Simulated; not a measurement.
# Computing U for Ho in HoAgGe

Aim: a Hubbard U for Ho in HoAgGe from linear response.

Calculated with an electronic-structure code; functionals named at each step; plane waves, U on orthogonalised atomic orbitals unless named otherwise, collinear spin, no spin–orbit coupling.

In doubt: a part-filled 4f shell, where there is one, can sit in one of many states, so energies may not be the lowest and differences between runs may mislead.

### 1. Set-up

Symmetry: P-62m, No. 189, hexagonal system. The conventional cell has a = 7.086 Å, b = 7.086 Å, c = 4.186 Å, α = 90.00°, β = 90.00°, γ = 120.00°. Nearest to Ho lie 5 Ag at 2.96 to 2.99 Å and 2 Ge at 3.18 Å. Nearest to Ag lie 3 Ge at 2.73 Å and 6 Ho at 2.99 Å. Ag has 6 Ge at 2.72 Å and 3 Ho at 2.96 Å nearest. Ge has 4 Ag at 2.72 to 2.73 Å and 2 Ge at 3.02 Å and 2 Ho at 3.18 Å nearest. Farther neighbours are not listed.

As a file:

```cif
data_structure
_symmetry_space_group_name_H-M 'P 1'
_symmetry_Int_Tables_number 1
_cell_length_a 7.0862
_cell_length_b 7.0862
_cell_length_c 4.1864
_cell_angle_alpha 90.000
_cell_angle_beta 90.000
_cell_angle_gamma 120.000
_cell_volume 182.05
loop_
_atom_site_label
_atom_site_type_symbol
_atom_site_fract_x
_atom_site_fract_y
_atom_site_fract_z
_atom_site_occupancy
Ho1 Ho 0.58280 0.00000 0.00000 1
Ho2 Ho 0.41720 0.41720 0.00000 1
Ho3 Ho 0.00000 0.58280 0.00000 1
Ag4 Ag 0.33333 0.66667 0.50000 1
Ag5 Ag 0.66667 0.33333 0.50000 1
Ag6 Ag 0.00000 0.00000 0.00000 1
Ge7 Ge 0.24590 0.00000 0.50000 1
Ge8 Ge 0.75410 0.75410 0.50000 1
Ge9 Ge 0.00000 0.24590 0.50000 1
```

Open 4f shells have many stationary orbital fillings and no spin–orbit coupling acts here, so energy differences of a few meV can stem from the filling and not from the order.

### 2. The reference order

The response depends on the magnetic state, so a state is chosen first, with a typed U.

2 starts were run under PBE with U = 6.12 eV on Ho f, ortho-atomic projectors; the lowest per atom is taken, and its run is shown. The two lowest lie within 0.1 meV an atom, so the choice between them is open. Energies are taken at zero occupation width.

Input file input.yaml:

```yaml
crystal:
  lattice:
    - [7.0862, 0.0, 0.0]
    - [-3.5431, 6.136829216, 0.0]
    - [0.0, 0.0, 4.1864]
  atoms:
    - { symbol: Ho, position: [0.5828, 0.0, 0.0], spin: 4.0 }
    - { symbol: Ho, position: [0.4172, 0.4172, 0.0], spin: 4.0 }
    - { symbol: Ho, position: [0.0, 0.5828, 0.0], spin: 4.0 }
    - { symbol: Ag, position: [0.333333333, 0.666666667, 0.5] }
    - { symbol: Ag, position: [0.666666667, 0.333333333, 0.5] }
    - { symbol: Ag, position: [0.0, 0.0, 0.0] }
    - { symbol: Ge, position: [0.2459, 0.0, 0.5] }
    - { symbol: Ge, position: [0.7541, 0.7541, 0.5] }
    - { symbol: Ge, position: [0.0, 0.2459, 0.5] }
magnetization:
  spin_polarized: true
kpoints:
  mp_grid: { grid: [5, 5, 7] }
hamiltonian:
  xc: pbe
  hubbard:
    sites: [{ species: Ho, l: f, u_eff: 6.12 }]
    projectors: ortho-atomic
scf:
  occupations: { method: fermi_dirac, width: 0.1 }
output:
  eigenvalues: true
```

The run is started by

```bash
> dft run input.yaml --threads 4 --pin off --max-ram 14336MiB --backend cpu --events-out ev --progress --plain --runs-dir out
```

Numbers of over 12 decimals in the logs are rounded to 6 here.

Output:

```text
Engine: dft, aarch64-unknown-linux-gnu
Pseudopotentials: kind: paw
Pseudopotential: Ho, paw, valence charge 21, recommended cutoff 420 eV (normal), Ho.paw
Pseudopotential: Ag, paw, valence charge 19, recommended cutoff 420 eV (normal), Ag.paw
Pseudopotential: Ge, paw, valence charge 14, recommended cutoff 420 eV (normal), Ge.paw
Functional definition: PBE
  parameter kappa = 0.804
  parameter beta = 0.066725
  exchange = pbe_x(kappa = kappa, mu = beta*pi^2/3)
  correlation = pbe_c(beta = beta)
Crystal: 9 atoms, lattice volume = 182.053 Å³
Basis set: ecut = 420 eV, 3535 PW (Γ)
Bands: 105, of which v1, the nominal top of the filled ones, is band 81 counted from 1 (80 counted from 0)
Symmetry: 12 space group operations
Space group: P-62m (ITA 189), of the structure as read, at distance tolerance 5.7e-5 Å
Magnetic group: BNS 189.221 (UNI 1451), of the structure as read, at distance tolerance 5.7e-5 Å
k-points: 20 of 175 (time reversal used)
Non-local potential: Ho, projectors of the file, l = 0: 3, l = 1: 2, l = 2: 2, l = 3: 3
Non-local potential: Ag, projectors of the file, l = 0: 3, l = 1: 2, l = 2: 2, l = 3: 1
Non-local potential: Ge, projectors of the file, l = 0: 2, l = 1: 2, l = 2: 3, l = 3: 1
PAW form: soft (Blöchl's): semilocal exchange-correlation on the pseudo side does not see the compensation charge
PAW one-centre angular grid: Ho, 590 points (default); XC on 64 Gauss nodes
PAW one-centre angular grid: Ag, 590 points (default); XC on 64 Gauss nodes
PAW one-centre angular grid: Ge, 590 points (default); XC on 64 Gauss nodes
[...]
Spin contamination: 0.0888 ħ² per cell (⟨S²⟩ above its minimum at these occupations)
Per-site moments (μB) at R_I (Å): [(4.052398, 1.219500), (4.052398, 1.219500), (4.052398, 1.219500), (0.0045807, 1.124143), (0.0045807, 1.124143), (-0.0040143, 1.123469), (-0.013829, 1.123469), (-0.013829, 1.123469), (-0.013829, 1.123469)]
Free energy (F): -69615.866214 eV
Harris-Foulkes:  -69615.866214 eV  (|F-HF|=1.14e-8)
Internal energy: -69615.729624 eV  (E = F + TS)
E sigma→0 (E₀):  -69615.797919 eV
Entropy (-TS):   -0.136590 eV (-15.177 meV/atom)
Fermi energy:    15.489198 eV
--- Per-component energies (eV) ---
  E_band       = -1051.624773
  E_kinetic    = 3053.215944
  E_local      = -23873.532188  (includes V_loc(G=0)·N_el)
  E_nonlocal   = 3290.032512
  E_hartree    = 10442.078539
  E_xc         = -1383.751279
  E_vxc        = -1592.771704  (∫ρ·V_xc dr)
  E_hubbard    = 0.342696  (on-site DFT+U / exact-exchange correction)
  E_vhub       = -91.310558  (the Hubbard potential's part of the band-sum identity)
  E_paw        = -38722.331968  (= ΣΔE_a)
  E_vpaw       = -2721.416166  (= ΣTr[D̂ρ^β])
  E_aug_tail   = 0.001971  (compensation charges beyond the density's cutoff)
  E_ewald      = -22421.785851
  E_smearing   = -0.136590  (= −TS)
  E_closure    = -0.000000  (closes the sum)
  Σ components = -69615.866214   (vs F -69615.866214, Δ=0.00e0)
--- Band table (eV; the first three rows and the last of 40) ---
  k-point 0 ↑: bands = [... 77 lower, 10.5810, 10.5810, 11.5262, 11.5262, 12.0987, 14.0884, 15.2747, 15.3908, ... 20 higher]
  k-point 1 ↑: bands = [... 77 lower, 10.6474, 10.6474, 11.7759, 11.7759, 11.9152, 12.7356, 14.9913, 14.9913, ... 20 higher]
  k-point 2 ↑: bands = [... 77 lower, 10.7788, 10.7825, 11.1483, 11.5670, 12.4238, 12.4238, 14.1348, 14.1348, ... 20 higher]
  k-point 19 ↓: bands = [... 77 lower, 16.3354, 16.3533, 16.3634, 16.3776, 16.3797, 16.3866, 16.3904, 16.4006, ... 20 higher]
Occupation matrices written to <dir>
[key lines of the parts left out:]
SCF converged after 31 iterations (22 of them in the search for the orbital order of the open f shells)
Magnetization: 12.3654 μB (87.1827 up, 74.8173 down)
```

The job ended after 5.1 min (4 threads of Arm Neoverse V1, shared host; peak memory 1.3 GiB; 20 min of CPU time).

In the SCF lines HF is the Harris–Foulkes energy and dr2 the Hartree energy of the density residual, in eV; the loop may stop once dr2 is under the threshold and the program's other checks hold. Hψ counts applications of the Hamiltonian.

```
            start  atoms    final state  energy (meV an atom)
     parallel +++      9  ferromagnetic                   0.0
uncompensated ++−      9  ferrimagnetic                   0.0
```

Spin moment in the sphere by atom:

```
atom  spin moment in the sphere (μB)
 Ho1                            4.05
 Ho2                            4.05
 Ho3                            4.05
 Ag4                            0.00
 Ag5                            0.00
 Ag6                            0.00
 Ge7                           -0.01
 Ge8                           -0.01
 Ge9                           -0.01
```

Spin density of the uncompensated ++− start:

Spin density in the ac plane at fractional y = 0.000, with atoms of Ho and Ag and Ge within 0.2 Å of it.

Ten even steps from '0' (-0.01 × 1e0 e/Å³) to '9' (8.81 × 1e0 e/Å³), each cell a mean:
```
00000000001651000000
00000000000000000000
00000000000000000000
00000000000000000000
00000000000000000000
00000000000000000000
00000000000000000000
00000000000000000000
00000000000000000000
00000000000220000000
00000000002982000000
```
Columns run along a (7.1 Å), rows up along c (4.2 Å). Atoms in or near the plane, at fractional coordinates: Ho at (0.58, 0.00), Ag at (0.00, 0.00), Ge at (0.25, 0.50).

### 3. PBE

A run without U, to see what the plain functional makes of this start.

Input file input.yaml:

```yaml
crystal:
  lattice:
    - [7.0862, 0.0, 0.0]
    - [-3.5431, 6.136829216, 0.0]
    - [0.0, 0.0, 4.1864]
  atoms:
    - { symbol: Ho, position: [0.5828, 0.0, 0.0], spin: 4.5 }
    - { symbol: Ho, position: [0.4172, 0.4172, 0.0], spin: 4.5 }
    - { symbol: Ho, position: [0.0, 0.5828, 0.0], spin: 4.5 }
    - { symbol: Ag, position: [0.333333333, 0.666666667, 0.5] }
    - { symbol: Ag, position: [0.666666667, 0.333333333, 0.5] }
    - { symbol: Ag, position: [0.0, 0.0, 0.0] }
    - { symbol: Ge, position: [0.2459, 0.0, 0.5] }
    - { symbol: Ge, position: [0.7541, 0.7541, 0.5] }
    - { symbol: Ge, position: [0.0, 0.2459, 0.5] }
magnetization:
  spin_polarized: true
kpoints:
  mp_grid: { grid: [5, 5, 8] }
hamiltonian:
  xc: pbe
scf:
  occupations: { method: fermi_dirac, width: 0.1 }
output:
  eigenvalues: true
```

Output:

```text
Warning: where an SCF of this run starts from atoms to list the orders of its open shells, Ho (sites 0, 1, 2, from 0) starts with 3.52 μB on its 4f shell and 0.52 μB on its 5d shell, in the place of the 4.50 μB that the deck gives it: its open shells can hold no more by Hund's first rule. To start from spheres of the given moment, type scf.initial_density.shell_occupations: []
Engine: dft, aarch64-unknown-linux-gnu
Pseudopotentials: kind: paw
Pseudopotential: Ho, paw, valence charge 21, recommended cutoff 420 eV (normal), Ho.paw
Pseudopotential: Ag, paw, valence charge 19, recommended cutoff 420 eV (normal), Ag.paw
Pseudopotential: Ge, paw, valence charge 14, recommended cutoff 420 eV (normal), Ge.paw
Functional definition: PBE
  parameter kappa = 0.804
  parameter beta = 0.066725
  exchange = pbe_x(kappa = kappa, mu = beta*pi^2/3)
  correlation = pbe_c(beta = beta)
Crystal: 9 atoms, lattice volume = 182.053 Å³
Basis set: ecut = 420 eV, 3535 PW (Γ)
Bands: 106, of which v1, the nominal top of the filled ones, is band 81 counted from 1 (80 counted from 0)
Symmetry: 12 space group operations
Space group: P-62m (ITA 189), of the structure as read, at distance tolerance 5.7e-5 Å
Magnetic group: BNS 189.221 (UNI 1451), of the structure as read, at distance tolerance 5.7e-5 Å
k-points: 25 of 200 (time reversal used)
Non-local potential: Ho, projectors of the file, l = 0: 3, l = 1: 2, l = 2: 2, l = 3: 3
Non-local potential: Ag, projectors of the file, l = 0: 3, l = 1: 2, l = 2: 2, l = 3: 1
Non-local potential: Ge, projectors of the file, l = 0: 2, l = 1: 2, l = 2: 3, l = 3: 1
PAW form: soft (Blöchl's): semilocal exchange-correlation on the pseudo side does not see the compensation charge
[...]
Mixer restart at iter 5: flushing history
SCF iter   6: F=—  HF=-69618.248716 eV  |F-HF|=—  |Δ(HF+E_count)|=   7.67e-4  Δρ=1.51e-2 (↑9.76e-3 ↓1.51e-2)  dr2=8.46e-1  dr2_m=1.38e-2  M=10.816 μB ∫|m|=10.893 μB  β_m=0.72  ethr=3.09e-5  ⟨swp⟩=5.4  Hψ=15965  notcnv=0  defer=338
SCF iter   7: F=—  HF=-69618.879811 eV  |F-HF|=—  |Δ(HF+E_count)|=   6.31e-1  Δρ=1.61e-2 (↑1.29e-2 ↓1.61e-2)  dr2=1.09e0  dr2_m=6.30e-3  M=10.618 μB ∫|m|=10.699 μB  β_m=0.37  ethr=3.09e-5  ⟨swp⟩=4.6  Hψ=16341  notcnv=0  defer=330
SCF iter   8: F=—  HF=-69617.933463 eV  |F-HF|=—  |Δ(HF+E_count)|=   9.46e-1  Δρ=3.91e-3 (↑3.91e-3 ↓3.13e-3)  dr2=5.86e-2  dr2_m=3.29e-4  M=10.723 μB ∫|m|=10.802 μB  β_m=0.76  ethr=3.09e-5  ⟨swp⟩=5.2  Hψ=14547  notcnv=0  defer=330
[...]
SCF 1 converged in 62 iterations: F = -69617.849919 eV  dr2 = 4.99e-10
[...]
Symmetry: 6 space group operations
[...]
Starting moments: Σ|m| = 13.5 μB on 3 of 9 sites; this step starts from the density that it was given
[...]
spin=Collinear: Kerker preconditioning applied to the charge; magnetization (m = ρ↑ − ρ↓) channel mixes plain (no charge-response kernel on spin).
[...]
SCF 2 converged in 8 iterations: F = -69617.946899 eV  dr2 = 1.08e-8
[...]
spin=Collinear: Kerker preconditioning applied to the charge; magnetization (m = ρ↑ − ρ↓) channel mixes plain (no charge-response kernel on spin).
[...]
SCF 3 converged in 2 iterations: F = -69617.946899 eV  dr2 = 1.48e-8
Symmetry: 1 space group operations
k-points: 101 of 200 (time reversal used)
[...]
spin=Collinear: Kerker preconditioning applied to the charge; magnetization (m = ρ↑ − ρ↓) channel mixes plain (no charge-response kernel on spin).
[...]
SCF 4 converged in 11 iterations: F = -69617.961480 eV  dr2 = 2.00e-8
[...]
spin=Collinear: Kerker preconditioning applied to the charge; magnetization (m = ρ↑ − ρ↓) channel mixes plain (no charge-response kernel on spin).
```

The job ended after 39 min (4 threads; peak memory 9.6 GiB).

The run was stopped unfinished when the time set aside for it ran out, so what it printed is not taken as a result.

### 4. PBE, one cell

The cheapest recipe shifts the site in the one cell.

input.yaml: that of step 3 with these lines changed.

```diff
@@ -18,5 +18,8 @@
 kpoints:
-  mp_grid: { grid: [5, 5, 8] }
+  mp_grid: { grid: [5, 5, 7] }
 hamiltonian:
   xc: pbe
+  hubbard:
+    sites: [{ species: Ho, l: f, u_eff: linear-response }]
+    projectors: ortho-atomic
 scf:
```

Output:

```text
[...]
davidson cushion auto → off  (block headroom 18 ≥ Hubbard manifold empty extent 6; pin scf.eigensolver.cushion to override)
LR-U cycle 1: input U_eff = [0.000, 0.000, 0.000] eV
Crystal: 9 atoms, lattice volume = 182.053 Å³
Basis set: ecut = 420 eV, 3535 PW (Γ)
Bands: 106, of which v1, the nominal top of the filled ones, is band 81 counted from 1 (80 counted from 0)
Symmetry: 12 space group operations
[...]
k-points: 20 of 175 (time reversal used)
[...]
Starting moments: Σ|m| = 13.5 μB on 3 of 9 sites
[...]
SCF iter   1: F=—  HF=-69630.188877 eV  |F-HF|=—  |Δ(HF+E_count)|=         —  Δρ=2.95e-1 (↑1.17e-1 ↓2.95e-1)  dr2=3.40e2  dr2_m=2.38e1  M=3.703 μB ∫|m|=3.918 μB  β_m=0.30  ethr=1.00e-1  ⟨swp⟩=5.3  Hψ=10753  notcnv=0
[...]
SCF iter   8: F=—  HF=-69615.042721 eV  |F-HF|=—  |Δ(HF+E_count)|=   9.34e-1  Δρ=3.86e-2 (↑3.86e-2 ↓3.74e-2)  dr2=9.93e0  dr2_m=4.61e-3  M=12.270 μB ∫|m|=12.375 μB  β_m=0.30  ethr=9.38e-4  ⟨swp⟩=2.0  Hψ=8294  notcnv=0
[...]
spin-set hold released at iteration 8 (site moments contracting): the magnetisation degrees of freedom join the quasi-Newton model from the next iteration; the mixer history was flushed
SCF iter   9: F=—  HF=-69620.381371 eV  |F-HF|=—  |Δ(HF+E_count)|=    5.34e0  Δρ=2.64e-1 (↑2.75e-2 ↓2.64e-1)  dr2=9.99e1  dr2_m=3.37e1  M=5.478 μB ∫|m|=5.600 μB  β_m=0.12  ethr=9.38e-4  ⟨swp⟩=4.3  Hψ=11911  notcnv=0  recentre
[...]
SCF iter  35: F=-69617.838068 eV  HF=-69617.838068 eV  |F-HF|=1.46e-11  |Δ(HF+E_count)|=  1.46e-11  Δρ=1.14e-8 (↑1.14e-8 ↓9.47e-9)  dr2=8.94e-13  dr2_m=3.02e-14  M=10.868 μB ∫|m|=10.931 μB  ethr=3.39e-12 (applied; sched 1.00e-12)  ⟨swp⟩=2.0  Hψ=7729  notcnv=0
SCF 1 converged in 35 iterations: F = -69617.838068 eV  dr2 = 8.94e-13
[...]
Symmetry: 4 space group operations
k-points: 36 of 175 (time reversal used)
[...]
SCF 2 converged in 35 iterations: F = -69617.707254 eV  dr2 = 1.48e-12
LR-U cycle 1: largest |computed − input| of the U and V asked for = 5.4108 eV
LR-U result after 1 cycle(s), on one cell, whose images are shifted too, at d_alpha = 0.0125 eV:
  orbit [0, 1, 2]: n₀ = 10.4661, χ₀ = -2.0161 eV⁻¹, χ = -0.1677 eV⁻¹, U = 5.411 eV (written back: yes)
Signs of the perturbation — each orbit's converged response is one sign's alone; on orbit [0, 1, 2], the minus sign is not solved: the plus sign's trace and free energy read its response alike
[...]
SCF 3 converged in 31 iterations: F = -69615.914899 eV  dr2 = 4.47e-8
Symmetry: 2 space group operations
k-points: 54 of 175 (time reversal used)
[...]
an SCF along what the orbitals of the run's state read of its open shells (or to have them read: on a GPU, or by another smearing), with 10 of the crystal's symmetry operations given up (54 k-points in place of 20), reached no lower state that the run goes on to. This is no proof of a minimum
Symmetry: 6 space group operations
k-points: 26 of 175 (time reversal used)
[...]
SCF converged after 31 iterations
Magnetization: 12.2973 μB (87.1487 up, 74.8513 down)
Absolute magnetization: 12.4469 μB (∫|ρ↑−ρ↓|, with the PAW one-centre terms)
[...]
Per-site moments (μB) at R_I (Å): [(4.031624, 1.219500), (4.031624, 1.219500), (4.031624, 1.219500), (0.00568879, 1.124143), (0.00568879, 1.124143), (-0.00488608, 1.123469), (-0.014734, 1.123469), (-0.014734, 1.123469), (-0.014734, 1.123469)]
Free energy (F): -69615.914899 eV
[...]
Internal energy: -69615.763384 eV  (E = F + TS)
E sigma→0 (E₀):  -69615.839141 eV
Entropy (-TS):   -0.151516 eV (-16.835 meV/atom)
Fermi energy:    15.480946 eV
[...]
--- Band table (eV; the first three rows and the last of 40) ---
  k-point 0 ↑: bands = [... 77 lower, 10.5678, 10.5709, 11.5304, 11.5304, 12.0917, 14.0839, 15.2813, 15.4049, ... 21 higher]
  k-point 1 ↑: bands = [... 77 lower, 10.6359, 10.6359, 11.7797, 11.7797, 11.9098, 12.7330, 14.9975, 14.9975, ... 21 higher]
  k-point 2 ↑: bands = [... 77 lower, 10.7700, 10.7838, 11.1449, 11.5641, 12.4270, 12.4270, 14.1394, 14.1394, ... 21 higher]
  k-point 19 ↓: bands = [... 77 lower, 16.0688, 16.0869, 16.0935, 16.0984, 16.1274, 16.1290, 16.1463, 16.1554, ... 21 higher]
Occupation matrices written to <dir>
```

Wall time 17 min (4 threads); peak memory 6.1 GiB; 68 min of CPU time.

Site by site:

```
           site  electrons  χ₀ (1/eV)  χ (1/eV)  U (eV)
Ho1 and 2 alike      10.47     -2.016   -0.1677    5.41
```

For Ho1 the on-site elements alone give 1/χ₀ − 1/χ = 5.47 eV, the inverses of the full matrices 5.31 eV, and the program reports 5.41 eV, after an interpolation towards a dense mesh that it makes on unshifted meshes and on single cells of several shells. The state, moments and gap printed next belong to the closing SCF at this U.

Read from the output:

| Property | Result |
| --- | --- |
| magnetization | 12.30 μB |
| final state | ferromagnetic |
| largest moment | 4.032 μB |

U on Ho is 5.41 eV. All images of the site are shifted together here, so the value is not converged.

The run warns that the state on which the response was measured is in doubt.

(Continued in part 2 of 2.)

[Logs and program files are shortened in this print: banners, set-up blocks, solver, clock and traceback lines can be left out without a mark of their own.]

[Logs are printed without paths, hosts, clocks, repeated set-up lines and the standing remarks that a program may print on its own settings, such as how far it seeks lower states.]

[Hosts, paths, dates, database ids (printed as entryN), source tags and the programs' standing remarks are cut or masked in the printed files.]

[Where a cell is said to come from a database of computed structures, the database is the Materials Project.]
